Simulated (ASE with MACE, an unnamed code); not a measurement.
# A vacancy of Ta at several sites of Σ17 (530)[001] symmetric tilt boundary in Ta (72 atoms)

Aim: make a vacancy of Ta at several sites of Σ17 (530)[001] symmetric tilt boundary in Ta (72 atoms), relax each, and compare their energies.

Calculated with the unnamed code; Kohn-Sham DFT, PBE, PAW (set soft_2), plane waves.

### 1. The structure

The cell holds 72 atoms: 72 Ta. Its edges and angles: a = 6.640 Å, b = 9.821 Å, c = 21.127 Å, α = 90.0°, β = 90.0°, γ = 99.7°. It derives from Ta. Two grains of Ta, one the mirror image of the other in the boundary plane, two boundaries a cell; of 6 trial joints (lateral shifts, openings, close atoms taken out) the lowest after a short relaxation with the MACE-MP-0b2 potential was kept (shift [0.5, 0.5] of the surface cell, opening 1.01 Å, one of each pair under 2.02 Å removed), then its atoms and the cell's length along the normal were relaxed with that potential. Lattice constants are starting values near those of PBE. Regions: lower grain, 36 atoms (36 Ta); upper grain, 36 atoms (36 Ta).

Limits known from the start: No spin–orbit coupling is included, so levels derived from the heavy atoms are approximate.

### 2. Single point at the start

The forces at the start show how far the geometry lies from a minimum of this functional.

Contents of input.yaml:

```yaml
crystal:
  lattice:
    - [6.64, 0.0, 0.0]
    - [-1.66, 9.67938, 0.0]
    - [0.0, 0.0, 21.12725]
  atoms:
    - { symbol: Ta, position: [0.14935, 0.76726, 0.0049] }
    - { symbol: Ta, position: [0.33165, 0.5206, 0.00711] }
    - { symbol: Ta, position: [0.0874, 0.29099, 0.05864] }
    - { symbol: Ta, position: [0.27868, 0.05404, 0.07282] }
    - { symbol: Ta, position: [0.44984, 0.82447, 0.10963] }
    - { symbol: Ta, position: [0.13936, 0.58626, 0.12726] }
    - { symbol: Ta, position: [0.33871, 0.35521, 0.16084] }
    - { symbol: Ta, position: [0.03047, 0.11653, 0.18518] }
    - { symbol: Ta, position: [0.22092, 0.88376, 0.21449] }
    - { symbol: Ta, position: [0.41143, 0.64565, 0.23835] }
    - { symbol: Ta, position: [0.10188, 0.41288, 0.26766] }
    - { symbol: Ta, position: [0.29364, 0.1742, 0.292] }
    - { symbol: Ta, position: [0.49299, 0.94315, 0.32558] }
    - { symbol: Ta, position: [0.18251, 0.70494, 0.34321] }
    - { symbol: Ta, position: [0.35367, 0.47537, 0.38002] }
    - { symbol: Ta, position: [0.04494, 0.23842, 0.3942] }
    - { symbol: Ta, position: [0.3007, 0.00882, 0.44573] }
    - { symbol: Ta, position: [0.48302, 0.76215, 0.44794] }
    - { symbol: Ta, position: [0.39935, 0.26726, 0.94794] }
    - { symbol: Ta, position: [0.58165, 0.0206, 0.94573] }
    - { symbol: Ta, position: [0.3374, 0.79099, 0.8942] }
    - { symbol: Ta, position: [0.52868, 0.55404, 0.88001] }
    - { symbol: Ta, position: [0.69984, 0.32447, 0.84321] }
    - { symbol: Ta, position: [0.38936, 0.08626, 0.82558] }
    - { symbol: Ta, position: [0.58871, 0.85521, 0.792] }
    - { symbol: Ta, position: [0.28047, 0.61653, 0.76766] }
    - { symbol: Ta, position: [0.47092, 0.38376, 0.73835] }
    - { symbol: Ta, position: [0.66143, 0.14565, 0.71449] }
    - { symbol: Ta, position: [0.35187, 0.91288, 0.68518] }
    - { symbol: Ta, position: [0.54364, 0.6742, 0.66084] }
    - { symbol: Ta, position: [0.74299, 0.44315, 0.62726] }
    - { symbol: Ta, position: [0.43251, 0.20494, 0.60963] }
    - { symbol: Ta, position: [0.60367, 0.97537, 0.57282] }
    - { symbol: Ta, position: [0.29494, 0.73842, 0.55864] }
    - { symbol: Ta, position: [0.5507, 0.50882, 0.50711] }
    - { symbol: Ta, position: [0.73302, 0.26215, 0.5049] }
    - { symbol: Ta, position: [0.64935, 0.76726, 0.0049] }
    - { symbol: Ta, position: [0.83165, 0.5206, 0.00711] }
    - { symbol: Ta, position: [0.5874, 0.29099, 0.05864] }
    - { symbol: Ta, position: [0.77868, 0.05404, 0.07282] }
    - { symbol: Ta, position: [0.94984, 0.82447, 0.10963] }
    - { symbol: Ta, position: [0.63936, 0.58626, 0.12726] }
    - { symbol: Ta, position: [0.83871, 0.35521, 0.16084] }
    - { symbol: Ta, position: [0.53048, 0.11653, 0.18518] }
    - { symbol: Ta, position: [0.72092, 0.88376, 0.21449] }
    - { symbol: Ta, position: [0.91143, 0.64565, 0.23835] }
    - { symbol: Ta, position: [0.60187, 0.41288, 0.26766] }
    - { symbol: Ta, position: [0.79364, 0.1742, 0.292] }
    - { symbol: Ta, position: [0.99299, 0.94315, 0.32558] }
    - { symbol: Ta, position: [0.68251, 0.70494, 0.34321] }
    - { symbol: Ta, position: [0.85367, 0.47537, 0.38002] }
    - { symbol: Ta, position: [0.54494, 0.23842, 0.3942] }
    - { symbol: Ta, position: [0.8007, 0.00882, 0.44573] }
    - { symbol: Ta, position: [0.98302, 0.76215, 0.44794] }
    - { symbol: Ta, position: [0.89935, 0.26726, 0.94794] }
    - { symbol: Ta, position: [0.08165, 0.0206, 0.94573] }
    - { symbol: Ta, position: [0.8374, 0.79099, 0.8942] }
    - { symbol: Ta, position: [0.02868, 0.55404, 0.88001] }
    - { symbol: Ta, position: [0.19984, 0.32447, 0.84321] }
    - { symbol: Ta, position: [0.88936, 0.08626, 0.82558] }
    - { symbol: Ta, position: [0.08871, 0.85521, 0.792] }
    - { symbol: Ta, position: [0.78048, 0.61653, 0.76766] }
    - { symbol: Ta, position: [0.97092, 0.38376, 0.73835] }
    - { symbol: Ta, position: [0.16143, 0.14565, 0.71449] }
    - { symbol: Ta, position: [0.85188, 0.91288, 0.68518] }
    - { symbol: Ta, position: [0.04364, 0.6742, 0.66084] }
    - { symbol: Ta, position: [0.24299, 0.44315, 0.62726] }
    - { symbol: Ta, position: [0.93251, 0.20494, 0.60963] }
    - { symbol: Ta, position: [0.10367, 0.97537, 0.57282] }
    - { symbol: Ta, position: [0.79494, 0.73842, 0.55864] }
    - { symbol: Ta, position: [0.0507, 0.50882, 0.50711] }
    - { symbol: Ta, position: [0.23302, 0.26215, 0.5049] }
kpoints:
  mp_grid: { grid: [2, 2, 1] }
hamiltonian:
  xc: pbe
scf:
  occupations: { method: fermi_dirac, width: 0.1 }
output:
  forces: true
```

Started as:

```console
> dft run input.yaml --threads 6 --pin off --max-ram 102400MiB --backend cuda --events-out ev --progress --plain --runs-dir out
```

Numbers of over 12 decimals in the logs are rounded to 6 here.

The log of the run:

```text
Warning: the atoms were moved onto the symmetric positions of the space group found under crystal.symmetry.tolerance 1.0e-5 (fractional; no operation is sought that the atoms, as they stand in a round, miss by more than twice it, and no atom is moved by as much as it), and the run uses the moved positions. [...]
Engine: dft, x86_64-unknown-linux-gnu
Pseudopotentials: kind: paw
Pseudopotential: Ta, paw, valence charge 13, recommended cutoff 420 eV (normal), Ta.paw
Functional definition: PBE
  parameter kappa = 0.804
  parameter beta = 0.066725
  exchange = pbe_x(kappa = kappa, mu = beta*pi^2/3)
  correlation = pbe_c(beta = beta)
device memory: the entry about to start is reckoned to put 18.0 GiB on a device that reports 60.9 GiB free
GPU FFT provider: cuFFT
GPU libraries: cuBLAS 13.8.2, cuFFT 12.4.0, cuSOLVER 12.3.4
Crystal: 72 atoms, lattice volume = 1357.871 Å³
Basis set: ecut = 420 eV, 26531 PW (Γ), exchange–correlation on 90×144×288 points (8 copies of the dense FFT grid, shifted against one another)
Bands: 562, of which v1, the nominal top of the filled ones, is band 468 counted from 1 (467 counted from 0)
Symmetry: 8 space group operations
Space group: P21/c (ITA 14), of the structure as read, at distance tolerance 1.1e-4 Å
k-points: 4
Non-local potential: Ta, projectors of the file, l = 0: 3, l = 1: 2, l = 2: 2, l = 3: 1
PAW form: soft (Blöchl's): semilocal exchange-correlation on the pseudo side does not see the compensation charge
PAW one-centre angular grid: Ta, 590 points (default); XC on 64 Gauss nodes
Initial density: superposition of atomic densities (neutral atoms: chi_scale 0, normalization atom), corrected by the library's trained network
Initial wavefunctions: pseudopotential atomic-orbital guess
GPU buffer pool allocated for 466560 grid points (all kernels)
GPU transforms: local potential and band sums: pruned to the plane-wave sphere, on 45×72×144
Functional: x = pbe(κ = 0.804, μ = 0.219515), c = pbe(β = 0.066725)
SCF iter   1: F=—  HF=-715113.723589 eV  |F-HF|=—  |Δ(HF+E_count)|=         —  Δρ=5.38e-3  dr2=2.31e0  ethr=1.77e-3  ⟨swp⟩=7.5  Hψ=9799  notcnv=0  defer=3
preconditioner: auto → Kerker (q_TF=auto, 2.564 Å⁻¹)  [metal: Δε(μ)=0.018 eV  Ē_g=3.917 eV  σ=0.100 eV  W_gap=0.05  n_scr=384 (ndim 8)  ℏωp=19.1 eV  f_vac=0.000  D(μ)=78.14/eV (n_scr^D=774)]
SCF iter   2: F=—  HF=-715113.606031 eV  |F-HF|=—  |Δ(HF+E_count)|=   1.18e-1  Δρ=2.54e-3  dr2=2.19e-1  ethr=2.47e-4  ⟨swp⟩=1.0  Hψ=2588  notcnv=0  defer=8
SCF iter   3: F=—  HF=-715113.594069 eV  |F-HF|=—  |Δ(HF+E_count)|=   1.20e-2  Δρ=1.06e-3  dr2=3.24e-2  ethr=2.34e-5  ⟨swp⟩=1.5  Hψ=2280  notcnv=0  defer=8
SCF iter   4: F=—  HF=-715113.594677 eV  |F-HF|=—  |Δ(HF+E_count)|=   6.08e-4  Δρ=2.91e-4  dr2=2.94e-3  ethr=3.46e-6  ⟨swp⟩=2.0  Hψ=2867  notcnv=0  defer=8
SCF iter   5: F=—  HF=-715113.585554 eV  |F-HF|=—  |Δ(HF+E_count)|=   9.12e-3  Δρ=1.06e-4  dr2=1.41e-4  ethr=3.14e-7  ⟨swp⟩=2.0  Hψ=2953  notcnv=0  defer=8
SCF iter   6: F=—  HF=-715113.592072 eV  |F-HF|=—  |Δ(HF+E_count)|=   6.52e-3  Δρ=3.20e-5  dr2=5.20e-5  ethr=1.51e-8  ⟨swp⟩=2.0  Hψ=3037  notcnv=0  defer=8
SCF iter   7: F=—  HF=-715113.592041 eV  |F-HF|=—  |Δ(HF+E_count)|=   3.09e-5  Δρ=1.11e-5  dr2=3.82e-6  ethr=5.56e-9  ⟨swp⟩=2.0  Hψ=2749  notcnv=0  defer=8
SCF iter   8: F=—  HF=-715113.592041 eV  |F-HF|=—  |Δ(HF+E_count)|=   4.33e-7  Δρ=3.36e-6  dr2=6.23e-7  ethr=4.08e-10  ⟨swp⟩=2.0  Hψ=2981  notcnv=0  defer=8
SCF iter   9: F=-715113.592041 eV  HF=-715113.592041 eV  |F-HF|=2.12e-8  |Δ(HF+E_count)|=   4.78e-8  Δρ=7.91e-7  dr2=2.54e-8  ethr=1.07e-11  ⟨swp⟩=3.0  Hψ=6854  notcnv=0
SCF 1 converged in 9 iterations: F = -715113.592041 eV  dr2 = 2.54e-8
  greatest PAW one-centre occupation: 1.000 electrons in one spin orbital (limit 2), on the Ta atom at site 67 (counted from 0), in its partial waves of l = 0
SCF converged after 9 iterations
Free energy (F): -715113.592041 eV
Harris-Foulkes:  -715113.592041 eV  (|F-HF|=2.12e-8)
Internal energy: -715110.999879 eV  (E = F + TS)
E sigma→0 (E₀):  -715112.295960 eV
Entropy (-TS):   -2.592162 eV (-36.002 meV/atom)
Fermi energy:    17.819313 eV
--- Per-component energies (eV) ---
  E_band       = -8366.786782
  E_kinetic    = 26279.728609
  E_local      = -42335.358470  (includes V_loc(G=0)·N_el)
  E_nonlocal   = 1060.681318
  E_hartree    = 14701.986121
  E_xc         = -15699.763636
  E_vxc        = -14652.628881  (∫ρ·V_xc dr)
  E_paw        = -604549.699291  (= ΣΔE_a)
  E_vpaw       = -8123.192895  (= ΣTr[D̂ρ^β])
  E_aug_tail   = 0.010598  (compensation charges beyond the density's cutoff)
  E_ewald      = -94568.585128
  E_smearing   = -2.592162  (= −TS)
  E_closure    = 0.000000  (closes the sum)
  Σ components = -715113.592041   (vs F -715113.592041, Δ=0.00e0)
--- Forces (eV/Å), atoms counted from 1 ---
  atom   1  Ta    -0.13435485     0.07964052    -0.20707841
  atom   2  Ta     0.08586070     0.30388678    -0.02141509
  atom   3  Ta     0.10003223    -0.07938065    -0.26237011
  atom   4  Ta     0.02919639     0.02288167    -0.17324664
  atom   5  Ta    -0.01793282    -0.04839137    -0.28282487
  atom   6  Ta    -0.07246639    -0.06472818     0.06321007
  atom   7  Ta    -0.02969161    -0.08689732    -0.00353403
  atom   8  Ta     0.12583211     0.02581778    -0.04953877
  atom   9  Ta     0.06214564    -0.06932403     0.09837386
  atom  10  Ta    -0.06214564     0.06932403    -0.09837386
  atom  11  Ta    -0.12583211    -0.02581778     0.04953877
  atom  12  Ta     0.02969161     0.08689732     0.00353403
  atom  13  Ta     0.07246639     0.06472818    -0.06321007
  atom  14  Ta     0.01793282     0.04839137     0.28282487
[...]
atom  71  Ta    -0.08586070    -0.30388678    -0.02141509
  atom  72  Ta     0.13435485    -0.07964052    -0.20707841
  max |Σ_I F_I| component: 3.61e-16 eV/Å
```

It took 5.5 s on 1 × NVIDIA H100 80GB HBM3 with 6 threads of AMD EPYC 7R13 (Zen 3), shared host; peak memory 1.3 GiB.

That memory is the host's; the program planned 18 GiB on the GPU.

The program notes that positions were snapped to a detected symmetry.

The r.m.s. force at the start is 0.13 eV/Å.

### 3. Relaxation

The atoms are relaxed in the fixed cell, aiming at the force tolerance of the input.

Contents of input.yaml:

```yaml
crystal:
  lattice:
    - [6.64, 0.0, 0.0]
    - [-1.66, 9.67938, 0.0]
    - [0.0, 0.0, 21.12725]
  atoms:
    [... the 72 atom lines of step 2 ...]
kpoints:
  mp_grid: { grid: [2, 2, 1] }
hamiltonian:
  xc: pbe
scf:
  occupations: { method: fermi_dirac, width: 0.1 }
output:
  forces: true
relax:
  f_tol: 0.05
  max_steps: 150
```

The log of the run:

```text
[...]
GPU FFT provider: cuFFT
GPU libraries: cuBLAS 13.8.2, cuFFT 12.4.0, cuSOLVER 12.3.4
Crystal: 72 atoms, lattice volume = 1357.871 Å³
Basis set: ecut = 420 eV, 26531 PW (Γ), exchange–correlation on 90×144×288 points (8 copies of the dense FFT grid, shifted against one another)
Bands: 562, of which v1, the nominal top of the filled ones, is band 468 counted from 1 (467 counted from 0)
Symmetry: 8 space group operations
[...]
k-points: 4
[...]
GPU buffer pool allocated for 466560 grid points (all kernels)
[...]
SCF iter   1: F=—  HF=-715113.723605 eV  |F-HF|=—  |Δ(HF+E_count)|=         —  Δρ=5.38e-3  dr2=2.31e0  ethr=1.77e-3  ⟨swp⟩=7.5  Hψ=9799  notcnv=0  defer=3
[...]
SCF iter   6: F=-715113.591999 eV  HF=-715113.592046 eV  |F-HF|=4.68e-5  |Δ(HF+E_count)|=   1.59e-5  Δρ=3.19e-5  dr2=5.17e-5  ethr=6.68e-9  ⟨swp⟩=2.0  Hψ=7171  notcnv=0
SCF 1 converged in 6 iterations: F = -715113.591999 eV  dr2 = 5.17e-5
[...]
relax step   1: F+E_penalty+E_count = -715113.59199876 eV  Δ(F+E_penalty+E_count) = +0.000e0 eV  max|allowed force component| = 3.035e-1 eV/Å  Δτ_max = 0.0000 Å  (6 SCF iters, dr2 threshold 6.25e-5 eV, accepted)
[...]
relax step   2: F+E_penalty+E_count = -715113.53523721 eV  Δ(F+E_penalty+E_count) = +5.676e-2 eV  max|allowed force component| = 7.013e-1 eV/Å  Δτ_max = 0.1943 Å  (8 SCF iters, dr2 threshold 5.76e-6 eV, rejected (line search))
[...]
relax step   3: F+E_penalty+E_count = -715113.96461978 eV  Δ(F+E_penalty+E_count) = -3.726e-1 eV  max|allowed force component| = 7.198e-2 eV/Å  Δτ_max = 0.0941 Å  (9 SCF iters, accepted)
[...]
relax step   4: F+E_penalty+E_count = -715114.03274389 eV  Δ(F+E_penalty+E_count) = -6.812e-2 eV  max|allowed force component| = 6.512e-2 eV/Å  Δτ_max = 0.0810 Å  (8 SCF iters, accepted)
[...]
relax step   5: F+E_penalty+E_count = -715113.81428310 eV  Δ(F+E_penalty+E_count) = +2.185e-1 eV  max|allowed force component| = 6.229e-1 eV/Å  Δτ_max = 0.1279 Å  (9 SCF iters, rejected (line search))
[...]
relax step   6: F+E_penalty+E_count = -715114.05140817 eV  Δ(F+E_penalty+E_count) = -1.866e-2 eV  max|allowed force component| = 2.792e-2 eV/Å  Δτ_max = 0.0267 Å  (9 SCF iters, accepted)
SCF converged after 9 iterations
Free energy (F): -715114.051408 eV
[...]
Internal energy: -715111.366649 eV  (E = F + TS)
E sigma→0 (E₀):  -715112.709029 eV
Entropy (-TS):   -2.684759 eV (-37.288 meV/atom)
Fermi energy:    17.812998 eV
[...]
--- Forces (eV/Å), atoms counted from 1 ---
  atom   1  Ta    -0.01290319     0.02792320     0.01524828
  atom   2  Ta     0.00219013    -0.00318983     0.00621385
  atom   3  Ta     0.00801753    -0.01978288    -0.00184845
  atom   4  Ta    -0.00233129    -0.01330798    -0.00874645
  atom   5  Ta     0.00242590     0.00155151    -0.01478156
  atom   6  Ta     0.01342979     0.02010100    -0.01044084
  atom   7  Ta     0.00059438     0.01773766     0.00546606
  atom   8  Ta    -0.00266407    -0.00477840    -0.02697822
  atom   9  Ta     0.00207203     0.00586376    -0.02451414
  atom  10  Ta    -0.00207203    -0.00586376     0.02451414
  atom  11  Ta     0.00266407     0.00477840     0.02697822
  atom  12  Ta    -0.00059438    -0.01773766    -0.00546606
  atom  13  Ta    -0.01342979    -0.02010100     0.01044084
  atom  14  Ta    -0.00242590    -0.00155151     0.01478156
[...]
atom  71  Ta    -0.00219013     0.00318983     0.00621385
  atom  72  Ta     0.01290319    -0.02792320     0.01524828
  max |Σ_I F_I| component: 2.08e-17 eV/Å
--- Relaxed structure (6 steps of the walk, 4 accepted, 0 SCFs on fresh bases) ---
  F+E_penalty+E_count = -715114.05140817 eV   max|allowed force component| = 2.792e-2 eV/Å
  atoms:
    - { symbol: Ta, position: [0.147408, 0.783470, 0.00390203] }
    - { symbol: Ta, position: [0.342317, 0.539437, 0.00972882] }
    - { symbol: Ta, position: [0.098176, 0.300110, 0.056712] }
    - { symbol: Ta, position: [0.288457, 0.061351, 0.069674] }
[...]
- { symbol: Ta, position: [0.234943, 0.245941, 0.503902] }
```

It took 17 s on 1 × NVIDIA H100 80GB HBM3 with 6 threads; peak memory 1.3 GiB.

That memory is the host's; the program planned 18 GiB on the GPU.

The relaxation converged after 6 steps, 0.459 eV below its start, with a largest force component of 0.028 eV/Å.

(Part 1 of 3 ends here.)

[Logs are printed without paths, hosts, clocks, repeated set-up lines and the standing remarks that a program may print on its own settings, such as how far it seeks lower states.]

[Hosts, paths, dates, database ids (printed as entryN), source tags and the programs' standing remarks are cut or masked in the printed files.]
